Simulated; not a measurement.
# Zn/BeO/Ru: conductance against the thickness of the layer, part 3 of 3

Wanted: T(E), the conductance and its decay constant for Zn/BeO/Ru. The lower electrode is Zn hcp(0001), the upper one Ru hcp(0001); the barrier is BeO wurtzite(0001) (whole bilayers). In the first transport cell, after relaxation, the nearest pair of electrode and barrier is Zn–O at 2.13 Å, along the normal, at the lower face and Ru–Be at 2.68 Å, along the normal, at the upper one. All share a net of side 2.685 Å, which strains the lower electrode by +0.9 %, the upper one by -1.3 % and the barrier by -0.9 %, against typed lattice constants near PBE's. The first steps treat the bulk electrodes alone.

PBE DFT, plane waves, PAW files (the session's first sound run).

So far, transmission at the Fermi level (a spin, zone mean): step 5 (the open system: T(E)) 2.4e-4; step 6 (conductance, atomic planes in the barrier 4, gap between the electrodes 7.51 Å) 0.0160; step 7 (conductance on a fine mesh, 30 atoms) 2.0e-4; step 8 (conductance on a fine mesh, atomic planes in the barrier 12, gap between the …) 3.9e-6. Also channels of the lower lead: step 5 0.701; step 7 0.661.

**11. A check of the settings, 30 atoms**

This step: PBE DFT, plane waves, PAW files; ballistic transmission by layer matching between semi-infinite leads; changed: output.transmission.e_range = [0, 2], output.transmission.de = 0.05.

System of this step: Zn/BeO/Ru. The cell holds 30 atoms: 11 Zn, 4 O, 4 Be and 11 Ru. Cell: a = 2.685 Å, b = 2.685 Å, c = 72.495 Å, α = 90.0°, β = 90.0°, γ = 120.0°. Regions: left electrode, 11 atoms (11 Zn); barrier, 8 atoms (4 O and 4 Be); right electrode, 11 atoms (11 Ru). Vacuum lies along c.

This run repeats an earlier one, its twin (the spectrum run, 8 atomic planes between the electrodes), with two settings changed (output.transmission.e_range, output.transmission.de; files written aside). It is meant to test what the energy window and step decide. Where the input is shown as a difference, that is against the step before, not the twin.

input.yaml reads:

```yaml
crystal:
  lattice:
    - [2.685, 0.0, 0.0]
    - [-1.3425, 2.3252782092, 0.0]
    - [0.0, 0.0, 72.4947294225]
  atoms:
    - { symbol: Zn, position: [0.33333333, 0.66666667, 0.0965587437] }
    - { symbol: Zn, position: [0.0, 0.0, 0.1309971596] }
    - { symbol: Zn, position: [0.33333333, 0.66666667, 0.1654355754] }
    - { symbol: Zn, position: [0.0, 0.0, 0.1998739912] }
    - { symbol: Zn, position: [0.33333333, 0.66666667, 0.234312407] }
    - { symbol: Zn, position: [0.0, 0.0, 0.2687508229] }
    - { symbol: Zn, position: [0.33333333, 0.66666667, 0.3031892387] }
    - { symbol: Zn, position: [0.0, 0.0, 0.3376276545] }
[... 18 atom lines left out ...]
    - { symbol: Ru, position: [0.0, 0.0, 0.8138866672] }
    - { symbol: Ru, position: [0.33333333, 0.66666667, 0.8437381969] }
    - { symbol: Ru, position: [0.0, 0.0, 0.8735897266] }
    - { symbol: Ru, position: [0.33333333, 0.66666667, 0.9034412563] }
kpoints:
  mp_grid: { grid: [12, 12, 1] }
scf:
  occupations: { method: fermi_dirac, width: 0.1 }
  max_iter: 150
hamiltonian:
  xc: pbe
output:
  transmission:
    kmesh: [18, 18]
    e_range: [0, 2]
    de: 0.05
    leads: [[4, 6], [24, 26]]
  dos: { projected: true, e_range: [-6, 5], de: 0.05 }
  write_potential: true
  write_density: true
  volumetric_format: npy
```

Command:

```
dft run input.yaml --threads 4 --pin off --max-ram 10240MiB --backend cpu --events-out ev --progress --plain --runs-dir out
```

The job ended after 2.8 min (4 threads of Arm Neoverse V2, shared host; peak memory 3.3 GiB).

Numbers from this step:

```yaml
free_energy: -103824.6520 eV
fermi_energy: 12.14 eV
transmission_at_the_fermi_level_a_spin_zone_mean: 2.42e-4
channels_of_the_lower_lead: 0.7006
channels_of_the_upper_lead: 1.377
potential_step_in_the_lower_lead: 31.1 meV
potential_step_in_the_upper_lead: 5.2 meV
```

One spin. The transmission, zone mean by energy, zero at the Fermi level:

| energy (eV) | transmission, zone mean |
| --- | --- |
| 0.000 | 2.4e-4 |
| 0.100 | 1.1e-4 |
| 0.200 | 8.9e-5 |
| 0.300 | 7.3e-5 |
| 0.400 | 6.8e-5 |
| 0.500 | 6.8e-5 |
| 0.550 | 6.6e-5 |
| 0.650 | 5.9e-5 |
| 0.750 | 6.9e-5 |
| 0.850 | 7.3e-5 |
| 0.950 | 5.3e-5 |
| 1.050 | 5.3e-5 |
| 1.100 | 6.3e-5 |
| 1.150 | 4.9e-5 |
| 1.250 | 5.7e-5 |
| 1.350 | 6.1e-5 |
| 1.450 | 7.5e-5 |
| 1.500 | 7.9e-5 |
| 1.600 | 8.7e-5 |
| 1.700 | 8.2e-5 |
| 1.800 | 8.0e-5 |
| 1.900 | 7.9e-5 |
| 2.000 | 8.1e-5 |

One spin. The open channels, zone mean by energy, zero at the Fermi level:

| energy (eV) | lower lead | upper lead |
| --- | --- | --- |
| 0.000 | 0.701 | 1.38 |
| 0.050 | 0.707 | 1.43 |
| 0.100 | 0.762 | 1.36 |
| 0.150 | 0.762 | 1.28 |
| 0.200 | 0.725 | 1.32 |
| 0.250 | 0.762 | 1.30 |
| 0.300 | 0.744 | 1.41 |
| 0.400 | 0.781 | 1.40 |
| 0.450 | 0.855 | 1.40 |
| 0.500 | 0.818 | 1.36 |
| 0.550 | 0.855 | 1.43 |
| 0.600 | 0.855 | 1.54 |
| 0.650 | 0.855 | 1.54 |
| 0.700 | 0.873 | 1.58 |
| 0.750 | 0.966 | 1.77 |
| 0.800 | 0.966 | 1.82 |
| 0.850 | 0.954 | 1.78 |
| 0.900 | 0.991 | 1.80 |
| 0.950 | 0.972 | 1.80 |
| 1.050 | 0.954 | 2.02 |
| 1.100 | 1.03 | 1.83 |
| 1.150 | 1.03 | 1.87 |
| 1.200 | 1.06 | 1.90 |
| 1.250 | 1.06 | 2.08 |
| 1.300 | 1.14 | 1.94 |
| 1.350 | 1.18 | 2.03 |
| 1.400 | 1.19 | 2.05 |
| 1.450 | 1.19 | 1.97 |
| 1.500 | 1.21 | 1.86 |
| 1.550 | 1.19 | 1.61 |
| 1.600 | 1.31 | 1.56 |
| 1.700 | 1.23 | 1.46 |
| 1.750 | 1.27 | 1.59 |
| 1.800 | 1.16 | 1.22 |
| 1.850 | 1.16 | 1.05 |
| 1.900 | 1.13 | 0.787 |
| 1.950 | 1.19 | 0.630 |
| 2.000 | 1.19 | 0.556 |

Transmission over k1 and k2. At 0.0000 eV from the Fermi level; zeros and values more than six decades under the largest are shown at that floor.

log10 of the mean of each cell; the least values stand at a floor. Values, 12 rows by 16 columns:
```
-8.0 -8.0 -4.8 -4.6 -8.0 -8.0 -4.4 -5.3 -8.0 -8.0 -8.0 -5.1 -3.5 -3.7 -5.4 -8.0
-4.3 -4.4 -8.0 -8.0 -6.2 -6.4 -6.1 -6.9 -8.0 -5.0 -4.3 -4.5 -5.0 -5.5 -5.5 -4.8
-5.5 -8.0 -6.7 -4.9 -4.8 -4.8 -4.6 -4.6 -4.7 -5.5 -6.4 -5.9 -3.5 -3.7 -5.2 -3.3
-4.4 -8.0 -6.7 -5.5 -4.7 -3.9 -3.6 -3.5 -3.8 -4.6 -5.8 -7.3 -6.1 -4.4 -4.9 -5.1
-5.3 -4.4 -6.4 -5.5 -4.4 -3.5 -3.2 -2.6 -2.6 -3.3 -3.9 -4.9 -5.6 -4.5 -5.0 -8.0
-5.0 -8.0 -8.0 -4.9 -4.7 -3.7 -3.2 -2.2 -2.0 -2.4 -3.3 -4.0 -4.8 -5.1 -8.0 -8.0
-8.0 -8.0 -5.1 -4.9 -5.3 -4.6 -3.6 -3.2 -2.3 -2.4 -3.2 -3.6 -4.5 -5.4 -6.9 -4.7
-4.4 -8.0 -4.6 -4.4 -6.5 -6.1 -4.7 -3.8 -3.4 -3.3 -3.4 -3.7 -4.6 -5.9 -6.9 -4.7
-4.4 -3.6 -5.1 -3.8 -3.9 -6.4 -6.1 -5.1 -4.8 -4.4 -4.4 -4.7 -4.9 -5.1 -6.6 -8.0
-4.1 -3.6 -5.4 -3.9 -3.8 -4.4 -4.3 -5.3 -5.0 -5.4 -5.8 -5.5 -5.1 -5.4 -8.0 -4.4
-8.0 -8.0 -5.4 -3.9 -3.9 -5.5 -8.0 -8.0 -8.0 -5.3 -4.8 -8.0 -8.0 -4.8 -5.3 -8.0
-5.0 -8.0 -4.7 -3.8 -3.9 -4.5 -5.0 -8.0 -5.0 -5.3 -4.5 -4.6 -5.6 -4.3 -4.8 -8.0
```
Columns: k1 (b1) from -0.5 to 0.444; rows upwards: k2 (b2) from -0.5 to 0.444.

Open channels of the lower lead over k1 and k2. At 0.0000 eV from the Fermi level.

Ten even steps from '0' (0.00) to '9' (2.00):
```
000555550000055500
000000000000009900
550055555005559995
550555555550555995
550555555555055505
550555555555505500
050555555555550500
000555555555555000
900055555555555000
000055555555555500
000505555555555505
500550555555555505
550555055555555505
559955505555555505
559995550055555005
000990000000000000
000555000005555500
900555500900555500
```
Columns: k1 (b1) from -0.5 to 0.444; rows upwards: k2 (b2) from -0.5 to 0.444.

Open channels of the upper lead over k1 and k2. At 0.0000 eV from the Fermi level.

Values, 12 rows by 16 columns, each cell a mean:
```
2.41 3.00 2.33 0.56 0.00 0.00 0.52 2.15 3.00 2.56 1.00 1.00 1.00 1.00 1.00 1.00
1.07 1.67 1.44 0.56 0.37 0.67 0.67 0.37 1.67 1.52 1.00 1.00 1.00 1.00 1.00 1.00
0.89 0.00 0.11 1.07 2.00 2.00 2.00 2.00 1.85 0.59 0.22 0.30 0.85 1.00 1.00 1.00
0.89 0.00 0.33 1.44 2.00 2.00 2.00 2.00 2.00 1.93 1.33 0.37 0.19 0.78 1.00 1.00
1.67 1.37 0.44 1.26 2.00 2.00 2.00 2.30 2.30 2.00 2.00 1.70 0.59 0.67 1.52 1.67
3.00 2.85 1.78 1.26 2.00 2.00 2.00 2.89 2.96 2.52 2.00 2.00 1.63 1.11 2.56 3.00
2.33 2.33 1.89 0.56 0.93 1.89 2.00 2.00 2.67 2.52 2.00 2.00 2.00 0.89 0.59 2.15
1.00 1.00 1.00 0.56 0.19 1.00 1.85 2.00 2.00 2.00 2.00 2.00 2.00 1.33 0.22 0.30
1.00 1.00 1.00 1.00 0.63 0.11 0.52 1.26 2.00 2.00 2.00 2.00 2.00 1.11 0.15 0.00
1.00 1.00 1.00 1.00 1.00 0.78 0.67 0.67 1.26 0.81 1.33 1.33 0.96 0.67 0.67 0.67
1.59 1.00 1.00 1.00 1.00 1.00 1.00 2.78 2.85 1.37 0.22 0.00 0.00 0.67 2.56 3.00
2.93 2.04 1.00 1.00 1.00 1.00 1.00 2.78 3.00 2.56 0.89 0.67 0.67 0.89 1.52 2.85
```
Columns: k1 (b1) from -0.5 to 0.444; rows upwards: k2 (b2) from -0.5 to 0.444.

Projected DOS an atom over height of the atomic layer and energy from the Fermi level. Layers: Zn Zn Zn Zn Zn Zn Zn Zn Zn Zn Zn O Be O Be O Be O Be Ru Ru Ru Ru Ru Ru Ru Ru Ru Ru Ru; projections on atoms miss part of the total, and the computed bands can run out at the top of the range; a column is the mean of 2 neighbouring layers, the last of those left over.

Values in states/eV, 22 rows by 15 columns, each cell a mean:
```
0.04 0.03 0.03 0.03 0.03 0.04 0.01 0.00 0.01 0.12 0.11 0.13 0.11 0.12 0.13
0.04 0.02 0.03 0.03 0.04 0.04 0.01 0.00 0.01 0.18 0.25 0.21 0.21 0.21 0.25
0.06 0.05 0.05 0.05 0.05 0.04 0.01 0.00 0.01 0.18 0.19 0.22 0.23 0.23 0.19
0.07 0.06 0.06 0.07 0.07 0.06 0.01 0.00 0.01 0.17 0.19 0.17 0.16 0.17 0.20
0.08 0.09 0.08 0.07 0.08 0.06 0.01 0.00 0.01 0.16 0.21 0.20 0.20 0.19 0.22
0.09 0.07 0.08 0.08 0.08 0.08 0.01 0.00 0.01 0.25 0.36 0.37 0.38 0.36 0.38
0.10 0.09 0.09 0.11 0.13 0.06 0.01 0.00 0.01 0.44 1.19 1.26 1.25 1.23 0.90
0.16 0.17 0.18 0.14 0.13 0.06 0.00 0.00 0.01 0.59 1.62 1.65 1.64 1.69 1.62
0.13 0.11 0.11 0.15 0.14 0.06 0.00 0.00 0.01 0.62 1.15 1.09 1.11 1.12 1.28
0.11 0.15 0.16 0.12 0.08 0.06 0.00 0.00 0.01 0.65 0.90 0.87 0.86 0.85 1.30
0.05 0.05 0.07 0.08 0.09 0.08 0.00 0.00 0.02 0.71 0.86 0.84 0.80 0.83 1.17
0.09 0.08 0.07 0.06 0.11 0.10 0.00 0.00 0.02 0.70 0.93 0.89 0.94 0.92 1.18
0.14 0.12 0.13 0.13 0.16 0.17 0.01 0.01 0.03 0.76 1.15 1.17 1.19 1.14 1.25
0.18 0.15 0.16 0.16 0.17 0.16 0.01 0.01 0.03 1.10 1.50 1.62 1.58 1.59 1.85
0.17 0.22 0.21 0.20 0.16 0.20 0.02 0.01 0.03 1.08 1.52 1.51 1.53 1.53 1.69
0.19 0.15 0.15 0.16 0.13 0.48 0.12 0.03 0.02 0.73 1.46 1.55 1.51 1.58 1.43
0.25 0.20 0.19 0.20 0.24 1.05 0.56 0.14 0.03 0.45 0.96 1.00 1.01 0.98 0.93
0.25 0.23 0.23 0.23 0.23 0.91 0.71 0.40 0.11 0.67 1.33 1.27 1.31 1.34 1.36
0.20 0.21 0.22 0.20 0.18 0.70 0.96 0.90 0.41 0.54 1.22 1.30 1.29 1.25 1.13
0.21 0.17 0.17 0.17 0.19 0.56 0.50 0.92 0.64 0.64 1.26 1.18 1.15 1.12 1.41
0.24 0.20 0.22 0.23 0.23 0.49 0.52 0.61 0.71 0.46 1.63 1.43 1.45 1.47 1.24
0.21 0.24 0.23 0.22 0.20 0.39 0.49 0.51 0.90 0.25 1.41 1.34 1.34 1.41 0.80
```
Columns: height of the atomic layer (Å) from 8.25 to 64.4 (not evenly spaced); rows upwards: energy from the Fermi level (eV) from -6 to 5.

The transmission at the Fermi level, both spins, is 4.8e-4 against 4.8e-4 in the twin: no change within 1 %.

**12. The same cell, other settings, 26 atoms**

This step: PBE DFT, plane waves, PAW files; ballistic transmission by layer matching between semi-infinite leads; changed: output.transmission.leads = null, output.transmission.temperature = 150.0.

System of this step: Zn/BeO/Ru. The cell holds 26 atoms: 11 Zn, 2 O, 2 Be and 11 Ru. Cell: a = 2.685 Å, b = 2.685 Å, c = 68.063 Å, α = 90.0°, β = 90.0°, γ = 120.0°. Regions: left electrode, 11 atoms (11 Zn); barrier, 4 atoms (2 O and 2 Be); right electrode, 11 atoms (11 Ru). Vacuum lies along c.

This run repeats an earlier one, its twin (the conductance run, 4 atomic planes between the electrodes), with two settings changed (output.transmission.leads, output.transmission.temperature; files written aside). It is meant to test whether the program finds a usable lead, or takes the one named and how the leads' temperature enters. Where the input is shown as a difference, that is against the step before, not the twin.

input.yaml reads:

```yaml
crystal:
  lattice:
    - [2.685, 0.0, 0.0]
    - [-1.3425, 2.3252782092, 0.0]
    - [0.0, 0.0, 68.0633785028]
  atoms:
    - { symbol: Zn, position: [0.33333333, 0.66666667, 0.1028453208] }
    - { symbol: Zn, position: [0.0, 0.0, 0.1395258926] }
    - { symbol: Zn, position: [0.33333333, 0.66666667, 0.1762064643] }
    - { symbol: Zn, position: [0.0, 0.0, 0.212887036] }
    - { symbol: Zn, position: [0.33333333, 0.66666667, 0.2495676077] }
    - { symbol: Zn, position: [0.0, 0.0, 0.2862481795] }
    - { symbol: Zn, position: [0.33333333, 0.66666667, 0.3229287512] }
    - { symbol: Zn, position: [0.0, 0.0, 0.3596093229] }
[... 14 atom lines left out ...]
    - { symbol: Ru, position: [0.0, 0.0, 0.8017695272] }
    - { symbol: Ru, position: [0.33333333, 0.66666667, 0.8335645779] }
    - { symbol: Ru, position: [0.0, 0.0, 0.8653596285] }
    - { symbol: Ru, position: [0.33333333, 0.66666667, 0.8971546792] }
kpoints:
  mp_grid: { grid: [12, 12, 1] }
scf:
  occupations: { method: fermi_dirac, width: 0.1 }
  max_iter: 150
hamiltonian:
  xc: pbe
output:
  transmission:
    kmesh: [36, 36]
    e_range: [-0.26, 0.27]
    de: 0.0375
    temperature: 150.0
```

The job ended after 3.1 min (4 threads; peak memory 2.6 GiB; 11 min of CPU time).

This number moved little. The transmission at the Fermi level, both spins, is 0.0320 against 0.0320 in the twin: no change within 1 %.

**13. Summary of results**

| Item | Value |
| --- | --- |
| 1/G at 7.51 Å gap | 0.0433 Ω um² |
| 1/G at 16.4 Å gap | 172 Ω um² |
| decay constant β | 0.94 Å⁻¹ |

**Reading.** A fit of ln G against d gives β = 0.94 Å⁻¹, and step by step the slopes are 0.99 and 0.88 Å⁻¹. They agree within a fifth, so G falls as one exponential, by a factor of ten every 2.4 Å. At the Fermi level the layers of the barrier in the wide-window run (8 planes) hold from 1.9e-4 to 0.065 states an eV and atom. A semilocal functional narrows gaps, which tends to make the decay too slow. The program's largest error estimate on these conductances is 38 %, from the mesh across the current, in the run that gave 5.8e9 S/m². In 3 of these 3 runs a lead's potential steps by more than 25 meV, which the program flags as too much. No spin-orbit coupling, phonons, disorder or image charges enter; the interfaces are ordered, one cell wide and lattice-matched by strain. Semilocal gaps are too small, which can bring a band edge of the barrier nearer to the Fermi level than it is.

[Logs are printed without paths, hosts, clocks, repeated set-up lines and the standing remarks that a program may print on its own settings, such as how far it seeks lower states.]

[Hosts, paths, dates, database ids (printed as entryN), source tags and the programs' standing remarks are cut or masked in the printed files.]
